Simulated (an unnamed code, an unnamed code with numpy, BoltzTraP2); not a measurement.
# BeAs2C (invented, chalcopyrite type): deformation potentials from strained cells, part 2 of 2

Aim: how do the band edges of BeAs2C (invented, chalcopyrite type) move and split under small strains? The cell was relaxed beforehand at this level; its volume lies 2.3 % over that of the starting entry.

unnamed code; DFT PBEsol, scalar-relativistic, plane waves, PAW.

So far. Step 5 (Strained cell: uniform, -0.5 %): The pressure is 1.77 GPa.

## (9) Strained cell: along z, -0.5 %

The opposite sign, so that central differences cancel the even orders.

The cell differs from the one that the last finished run ended in (a 5.880 → 5.842 Å, b 5.880 → 5.842 Å, c 5.880 → 5.842 Å, α 130.8 → 130.4°, β 130.8 → 130.4°, γ 72.2 → 72.7°).

The input, input.yaml:

```yaml
crystal:
  lattice:
    - [-2.4482652861, 2.4482652861, 4.7048181205]
    - [2.4482652861, -2.4482652861, 4.7048181205]
    - [2.4482652861, 2.4482652861, -4.7048181205]
  atoms:
    - { symbol: Be, position: [0.0, 0.0, 0.0] }
    - { symbol: Be, position: [0.75, 0.25, 0.5] }
    - { symbol: C, position: [0.5, 0.5, 0.0] }
    - { symbol: C, position: [0.25, 0.75, 0.5] }
    - { symbol: As, position: [0.375, 0.8471171974, -0.0278828026] }
    - { symbol: As, position: [0.875, 0.4028828026, 0.0278828026] }
    - { symbol: As, position: [0.1528828026, 0.125, 0.5278828026] }
    - { symbol: As, position: [0.5971171974, 0.625, 0.4721171974] }
kpoints:
  mp_grid: { grid: [6, 6, 6] }
hamiltonian:
  xc: pbesol
scf:
  occupations: { method: gaussian, width: 0.01 }
  n_extra_bands: 10
output:
  forces: true
  stress: true
  eigenvalues: true
  eigenstates:
    kpoints:
      - [0.5, 0.5, 0.5]
      - [0.0, 0.0, 0.0]
      - [0.5, 0.5, 0.0]
      - [0.0, 0.0, 0.5]
      - [0.0, 0.0, 0.0]
  write_potential: true
  volumetric_format: npy
relax:
  adjacent_minimum: "off"
  f_tol: 0.002
  max_steps: 30
```

Command:

```
dft run input.yaml --threads 4 --pin off --max-ram 9216MiB --backend cpu --events-out ev --progress --plain --runs-dir out
```

Numbers of over 12 decimals in the logs are rounded to 6 here.

The log of the run:

```text
[...]
Crystal: 8 atoms, lattice volume = 112.803 Å³
Basis set: ecut = 420 eV, 2179 PW (Γ), exchange–correlation on 80×80×80 points (8 copies of the dense FFT grid, shifted against one another)
Bands: 46, of which v1, the nominal top of the filled ones, is band 36 counted from 1 (35 counted from 0)
Symmetry: 8 space group operations
[...]
atoms:
    - { symbol: Be, position: [0.0, 0.0, 0.0] }
    - { symbol: Be, position: [0.75, 0.250000, 0.5] }
    - { symbol: C, position: [0.500000, 0.500000, 0.0] }
    - { symbol: C, position: [0.250000, 0.75, 0.5] }
    - { symbol: As, position: [0.375, 0.8471171974, -0.027883] }
    - { symbol: As, position: [0.875000, 0.402883, 0.027883] }
    - { symbol: As, position: [0.152883, 0.125000, 0.5278828026] }
    - { symbol: As, position: [0.5971171974, 0.625, 0.4721171974] }
[key lines of the parts left out:]
SCF converged after 2 iterations
Free energy (F): -19923.461997 eV
Fermi energy:    10.657220 eV
P = ⅓ Tr σ = 0.5847 GPa (5.847 kbar)
```

Run time: 6.9 s. Hardware: 4 threads of Intel Xeon Platinum 8259CL at 2.50GHz (Skylake/Cascade Lake), shared host; peak memory 0.56 GiB.

From the run's Fermi level; bands 1 to 36 are filled. Levels at the listed points:

```
 k1   k2   k3  band 34 (eV)  band 35 (eV)  band 36 (eV)  band 37 (eV)  band 38 (eV)  band 39 (eV)
0.5  0.5  0.5        -3.201        -1.927        -1.927        0.4693        0.4693         1.385
  0    0    0       -0.5878       -0.5878       -0.4692        0.6095          1.36         2.344
0.5  0.5    0        -2.078        -1.263        -1.263         1.172         1.172         3.519
  0    0  0.5        -2.078        -1.263        -1.263         1.172         1.172         3.519
  0    0    0       -0.5878       -0.5878       -0.4692        0.6095          1.36         2.344
```

## (10) Deformation potentials

Levels of different cells share no zero. Differences between bands need none; single edges are taken against the potential at the nuclei and a deep semicore band.

This step: DFT PBEsol, scalar-relativistic, plane waves, PAW (unnamed code with numpy post-processing).

This step gave:

* modulus for uniform scaling (Voigt): 114 GPa
* conduction volume potential: -0.006 eV, from the deepest semicore band
* valence volume potential: -0.686 eV, from the deepest semicore band
* longitudinal constants: 202, 202, 203.4 GPa, along x, y and z of the run's Cartesian frame, ions relaxed
* effective acoustic potentials: 0.87, 3.97 eV, electrons and holes, as the scattering model takes them: the volume part, with a shear part where a uniaxial potential or b and d were obtained; below cubic symmetry the r.m.s. over the strain directions that were run, each counted once
* bulk modulus: 114 GPa
* volume deformation potential of the gap: 0.679 eV, dE_gap/dlnV
* pressure coefficient of the gap: -4.9 meV/GPa

Central differences at +-0.005; hydro per unit volume strain; mean over a degenerate set; potential at the nuclei: smooth potential under a Gaussian of 0.2 Å, mean over atoms; neither reference gives absolute potentials. Deformation, by row:

```csv
strain,band,point,kx (Å⁻¹),ky (Å⁻¹),kz (Å⁻¹),"dE/d(strain), from the electrostatic potential at the nuclei (eV)",the same from the deepest semicore band (eV),lowest branch less the mean (eV),highest branch less the mean (eV)
hydro,conduction,M,0,0,-0.664,1.732,-0.006,0,0
hydro,conduction,Γ,0,0,0,1.474,-0.265,-,-
hydro,conduction,X,0.642,-0.642,0,-2.567,-4.306,0,0
hydro,valence,Γ,0,0,0,1.053,-0.686,-,-
xx,conduction,M,0,0,-0.664,1.616,-0.372,-0.874,0.874
xx,conduction,Γ,0,0,0,-1.652,-3.64,-,-
xx,conduction,X,0.642,-0.642,0,-2.518,-4.506,-0.741,0.741
xx,valence,Γ,0,0,0,3.635,1.648,-,-
zz,conduction,M,0,0,-0.664,2.027,0.779,0,0
zz,conduction,Γ,0,0,0,7.729,6.481,-,-
zz,conduction,X,0.642,-0.642,0,-2.616,-3.864,0,0
zz,valence,Γ,0,0,0,-4.123,-5.371,-,-
```

One per cent more volume, by uniform scaling, moves the gap of 0.97 eV by +7 meV.

## (11) What came out

```yaml
modulus_for_uniform_scaling_voigt: 114 GPa
conduction_volume_potential: -0.006 eV, from the deepest semicore band
valence_volume_potential: -0.686 eV, from the deepest semicore band
longitudinal_constants: 202, 202, 203.4 GPa, along x, y and z of the run's Cartesian frame, ions relaxed
effective_acoustic_potentials: 0.87, 3.97 eV, electrons and holes, as the scattering model takes them: the volume part, with a shear part where a uniaxial potential or b and d were obtained; below cubic symmetry the r.m.s. over the strain directions that were run, each counted once
bulk_modulus: 114 GPa
volume_deformation_potential_of_the_gap: 0.679 eV, dE_gap/dlnV
pressure_coefficient_of_the_gap: -4.9 meV/GPa
```

The gap changes by 0.68 eV per unit of uniform volume strain, and by -5 meV per GPa of hydrostatic pressure. Uniform shrinking of the cell narrows the gap. Differences between bands need no reference. Shifts of a single edge depend on the reference, and neither one used here is absolute. Spin–orbit coupling is left out, which can shift and split bands of the heavier elements. The structure was built on a prototype and is not known to exist; its stability against other structures was not tested. Below cubic symmetry pressure strains the axes unequally, so the pressure coefficient is built from the potentials along the axes and differs from −a/B.

[Launcher and loader lines and one remark on files are left out of these logs.]

[Logs are printed without paths, hosts, clocks, repeated set-up lines and the standing remarks that a program may print on its own settings, such as how far it seeks lower states.]

[Hosts, paths, dates, database ids (printed as entryN), source tags and the programs' standing remarks are cut or masked in the printed files.]
